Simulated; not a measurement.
# Photoemission of OH on a BN sheet in every 6 sites, part 5 of 5

Wanted: the XPS lines and the band structure of OH on a BN sheet in every 6 sites.

DFT, PBEsol, plane-wave PAW, default files, scalar-relativistic (the session's first sound run).

So far. Step 4 (Bands, DOS and potential): The largest force component on a free atom is 0.017 eV/Å, so the atoms are at rest for these settings too. At the Fermi level the DOS is 1.59 states/eV a cell, and on the broadened curves N 2p holds 74 % of the total there.

## (7) Constant-energy maps

This step: DFT, PBEsol, plane-wave PAW, default files, scalar-relativistic.

Analysers record intensity over the zone at fixed energy, so the same weights are taken on a square grid of wave vectors.

input.yaml

```yaml
crystal:
  lattice:
    - [3.768, 2.1754558143, 0.0]
    - [-3.768, 2.1754558143, 0.0]
    - [0.0, 0.0, 16.6039613153]
  atoms:
    - { symbol: H, position: [0.516021808, 0.3209294944, 0.5608907024], spin: 0.3 }
    - { symbol: O, position: [0.3115039866, 0.3256389614, 0.5382799878], spin: 0.3 }
    - { symbol: B, position: [0.3170079534, 0.3244480823, 0.4490218999], spin: 0.3 }
    - { symbol: B, position: [0.6524533151, 0.9916945515, 0.4217716127], spin: 0.3 }
    - { symbol: "N", position: [0.3178585998, -0.0128194078, 0.4231045539], spin: 0.3 }
    - { symbol: "N", position: [0.979918972, 0.3244079427, 0.4235928228], spin: 0.3 }
    - { symbol: B, position: [-0.0147526984, 0.6572238667, 0.421784418], spin: 0.3 }
    - { symbol: "N", position: [0.6551117265, 0.6616548227, 0.4230004344], spin: 0.3 }
magnetization:
  spin_polarized: true
kpoints:
  mp_grid: { grid: [12, 12, 1] }
scf:
  occupations: { method: fermi_dirac, width: 0.03 }
  n_extra_bands: 7
hamiltonian:
  xc: pbesol
  pseudopotentials: { kind: paw }
output:
  forces: true
  write_potential: true
  volumetric_format: []
  eigenstates:
    kpoints:
      - [0.3058387, 0.4539491, 0.0]
      - [0.4400956, 0.3196922, 0.0]
      - [-0.4256475, 0.1854353, 0.0]
      - [-0.2913906, 0.0511784, 0.0]
      - [-0.1571337, -0.0830785, 0.0]
      - [-0.0228768, -0.2173354, 0.0]
      # [... 137 more points ...]
      - [-0.1342569, 0.1342569, 0.0]
      - [0.0, 0.0, 0.0]
    e_range: [-3.0, 1.5]
    unfold: { supercell_matrix: [[2, 1, 0], [-1, 1, 0], [0, 0, 1]] }
efield:
  axis: 3
  dipole_correction: true
```

The run is started by

```bash
> dft run input.yaml --threads 4 --pin off --max-ram 6144MiB --backend cpu --events-out ev --progress --plain --runs-dir out
```

Numbers of over 12 decimals in the logs are rounded to 6 here.

Output:

```text
[...]
Crystal: 8 atoms, lattice volume = 272.209 Å³
Basis set: ecut = 420 eV, 5389 PW (Γ), exchange–correlation on 60×60×240 points (8 copies of the dense FFT grid, shifted against one another)
Bands: 23, of which v1, the nominal top of the filled ones, is band 16 counted from 1 (15 counted from 0)
Symmetry: 1 space group operations
k-points: 74 of 144 (time reversal used)
[...]
Starting moments: Σ|m| = 2.4 μB on 8 of 8 sites
[...]
SCF iter   1: F=—  HF=-2180.548989 eV  |F-HF|=—  |Δ(HF+E_count)|=         —  Δρ=4.00e-2 (↑3.49e-2 ↓4.00e-2)  dr2=1.41e1  dr2_m=2.52e-1  M=0.965 μB ∫|m|=0.970 μB  β_m=0.30  ethr=3.10e-3  p=-0.000 e·Å  D=-3.78e-8 V/Å  ΔV_dip=0.00 eV  dr2_dipole=1.42e-3  V_vac-E_F(+/−)=10.95/10.95 eV  ⟨swp⟩=9.7  Hψ=22784  notcnv=0
[...]
SCF iter  18: F=-2175.665799 eV  HF=-2175.665799 eV  |F-HF|=5.47e-8  |Δ(HF+E_count)|=   2.26e-7  Δρ=8.22e-7 (↑8.22e-7 ↓6.06e-7)  dr2=5.43e-9  dr2_m=2.15e-10  M=0.999 μB ∫|m|=1.120 μB  ethr=1.67e-10  p=-0.039 e·Å  D=-2.56e-2 V/Å  ΔV_dip=0.43 eV  dr2_dipole=2.37e-10  V_vac-E_F(+/−)=6.42/5.99 eV  ⟨swp⟩=12.9  Hψ=24920  notcnv=0
SCF 1 converged in 18 iterations: F = -2175.665799 eV  dr2 = 5.43e-9
[...]
SCF converged after 18 iterations
Magnetization: 0.9986 μB (15.9993 up, 15.0007 down)
Absolute magnetization: 1.1199 μB (∫|ρ↑−ρ↓|, with the PAW one-centre terms)
[...]
Per-site moments (μB) at R_I (Å): [(0.000125756, 0.402354), (0.076433, 0.402354), (-0.00795586, 0.611441), (-0.00981661, 0.592616), (0.161407, 0.594655), (0.126184, 0.592616), (-0.00982518, 0.592728), (0.163139, 0.594799)]
Free energy (F): -2175.665799 eV
[...]
Internal energy: -2175.661426 eV  (E = F + TS)
E sigma→0 (E₀):  -2175.663613 eV
Entropy (-TS):   -0.004373 eV (-0.547 meV/atom)
Fermi energy:    -3.674384 eV
Dipole field:    D = -0.025617 V/Å  (p = -0.038536 e·Å, saw-weighted, corrected)
Work function:   Φ+ = 6.4203 eV   Φ− = 5.9950 eV
[...]
--- Forces (eV/Å), atoms counted from 1 ---
  atom   1  H     -0.01562544    -0.00654793    -0.00456138
  atom   2  O      0.01702423     0.00707525    -0.00317231
  atom   3  B     -0.00362238    -0.00255068     0.00974723
  atom   4  B      0.00183228     0.00108303    -0.00710066
  atom   5  N      0.00037687    -0.00289422     0.00526721
  atom   6  N     -0.00018666    -0.00109624     0.00178041
  atom   7  B      0.00188381     0.00394401    -0.00798451
  atom   8  N     -0.00170050     0.00097271     0.00593256
  max |Σ_I F_I| component: 9.14e-5 eV/Å
--- Band table (eV; the first three rows and the last of 148) ---
  k-point 0 ↑: bands = [... 12 lower, -5.0096, -4.5075, -3.8718, -3.7655, 0.8124, 1.2938, 2.0699, 2.8081, ... 3 higher]
  k-point 1 ↑: bands = [... 12 lower, -5.0743, -4.6338, -3.9742, -3.8019, 0.8849, 1.3738, 2.1363, 2.8825, ... 3 higher]
  k-point 2 ↑: bands = [... 12 lower, -5.3222, -4.8817, -4.2435, -3.8932, 1.0851, 1.6057, 2.3333, 3.1040, ... 3 higher]
  k-point 73 ↓: bands = [... 12 lower, -6.0372, -5.1828, -4.6981, -3.4288, 2.0814, 3.4168, 3.9127, 4.3156, ... 3 higher]
```

It took 1.8 min on 4 threads of Arm Neoverse V1, shared host; peak memory 1.2 GiB; 7 min of CPU time.

Numbers from this step:

```yaml
free_energy: -2175.6658 eV
energy_at_zero_smearing: -2175.6636 eV
smearing_term_ts: 0.004373 eV
fermi_energy: -3.674 eV
magnetization: 0.9986 μB
absolute_magnetization: 1.120 μB
site_moments: 1.26e-4, 0.07643, -0.007956, -0.009817, 0.1614, 0.1262, -0.009825, 0.1631 μB
work_function_upper_face: 6.420 eV
work_function_lower_face: 5.995 eV
```

A(k, E = +0.00 eV), total over kx and ky. Zero: Fermi level; centre [0, 0, 0]; axes [1, 0, 0], [0, 1, 0].

Ten even steps from '_' (0.10 eV⁻¹) to '@' (2.04 eV⁻¹):
```
..==....::....==++==__..::..%%::--
______%%--..--::::....------..____
______==----....::::--::--@@______
::::%%::--..__==**++::::==....==..
::====....____--..--____....====::
::::..::##--____..____::##==::--..
__....@@..::__________..::++....__
++--##--::____............__..++--
----@@__________::__________@@----
--++..__............____::--##--++
__....++::..__________::..@@....__
..--::==##::____..____--##::..::::
::====....____--..--____....====::
..==....==::::++**==__..--::%%::::
______@@--::--::::....----==______
____..------....::::--..--%%______
--::%%..::..__==++==....::....==..
```
Columns: kx (Å⁻¹) from -1.79 to 1.79; rows upwards: ky (Å⁻¹) from -1.79 to 1.79.

A(k, E = -0.50 eV), total over kx and ky. Zero: Fermi level; centre [0, 0, 0]; axes [1, 0, 0], [0, 1, 0].

Values in eV⁻¹, 12 rows by 16 columns, each cell a mean:
```
0.74 0.66 1.41 1.18 0.66 1.04 1.63 1.39 1.16 1.37 0.98 0.64 1.50 1.54 1.19 0.53
0.45 0.70 1.72 1.57 0.70 0.92 1.33 1.62 1.64 1.34 0.94 0.69 1.43 1.42 0.66 0.46
0.57 1.11 1.43 1.32 0.75 1.07 1.47 1.10 1.13 1.27 0.86 0.79 1.24 1.50 0.69 0.70
0.94 1.40 1.77 1.45 1.13 1.10 0.92 0.74 0.66 0.54 0.60 1.07 1.77 1.88 1.11 0.75
1.57 1.60 1.64 1.58 0.98 0.71 0.81 0.73 0.56 0.60 0.76 0.71 1.14 1.87 1.80 1.87
1.10 1.10 1.75 1.14 0.60 0.55 0.60 1.05 1.16 0.61 0.51 0.60 0.82 0.84 1.26 1.59
1.59 1.26 0.84 0.82 0.60 0.51 0.61 1.16 1.05 0.60 0.55 0.60 1.14 1.75 1.10 1.10
1.87 1.80 1.87 1.14 0.71 0.76 0.60 0.56 0.73 0.81 0.71 0.98 1.58 1.64 1.60 1.57
0.75 1.11 1.88 1.77 1.07 0.60 0.54 0.66 0.74 0.92 1.10 1.13 1.45 1.77 1.40 0.94
0.70 0.69 1.50 1.24 0.79 0.86 1.27 1.13 1.10 1.47 1.07 0.75 1.32 1.43 1.11 0.57
0.46 0.66 1.42 1.43 0.69 0.94 1.34 1.64 1.62 1.33 0.92 0.70 1.57 1.72 0.70 0.45
0.53 1.19 1.54 1.50 0.64 0.98 1.37 1.16 1.39 1.63 1.04 0.66 1.18 1.41 0.66 0.74
```
Columns: kx (Å⁻¹) from -1.79 to 1.79; rows upwards: ky (Å⁻¹) from -1.79 to 1.79.

Levels are drawn here with a half width of 0.1 eV, so heights of A(k,E) don't compare between steps with other widths.

In the map at +0.00 eV the intensity peaks 1.34 Å⁻¹ from the map's centre (the map runs past the first zone), and 38 % of the points pass 30 % of that peak; the grid step of 0.22 Å⁻¹ is coarse against sharp contours.

## (8) Results

```
work function : 6.42 eV (other face 5.99 eV)
```

**Reading.** The Fermi level of OH on a BN sheet in every 6 sites lies 6.42 eV (other face 5.99 eV) below the vacuum. A full set of core levels wasn't obtained: the program found some holes in another magnetic state than the cell without them, and gave no levels for those. At 21.2 eV the valence spectrum has its highest listed peaks within 10.8 eV at 0.8 eV (O 2p), 2.4 eV (mixed, N 2p leading), 4.4 eV (N 2p), 6.6 eV (mixed, O 2p leading) and 8.1 eV (N 2p). At 1486.7 eV the valence spectrum has its highest listed peaks within 13 eV at 0.9 eV (O 2p), 2.5 eV (mixed, O 2s leading), 4.5 eV (mixed, O 2s leading), 6.7 eV (mixed, O 2p leading) and 8.1 eV (mixed, B 2s leading), and the deeper O 2s line at 18.9 eV is higher still. The shell named is the one with most of the intensity, cross sections included, not always the one with most states there. In the main run, from 1486.7 eV towards hard X-rays the N 2s share grows by 8 points, as its cross section falls more slowly with photon energy than those of the shells it gains on. With RPBE, the work function moves from 6.42 to 6.30 eV. The state is magnetic, reached from one typed start; no other magnetic start was tried. Small or evenly spaced maxima in the DOS and spectra can be ripples of the k-mesh. At this density the changes form an ordered array, so the bands, the Fermi level and the work function aren't those of a dilute defect.

[Logs are printed without paths, hosts, clocks, repeated set-up lines and the standing remarks that a program may print on its own settings, such as how far it seeks lower states.]

[Hosts, paths, dates, database ids (printed as entryN), source tags and the programs' standing remarks are cut or masked in the printed files.]

[Maps of the electrostatic potential energy from the program leave out the sawtooth potential of an applied field or a dipole correction, so their vacuum need not be flat; work functions include it.]
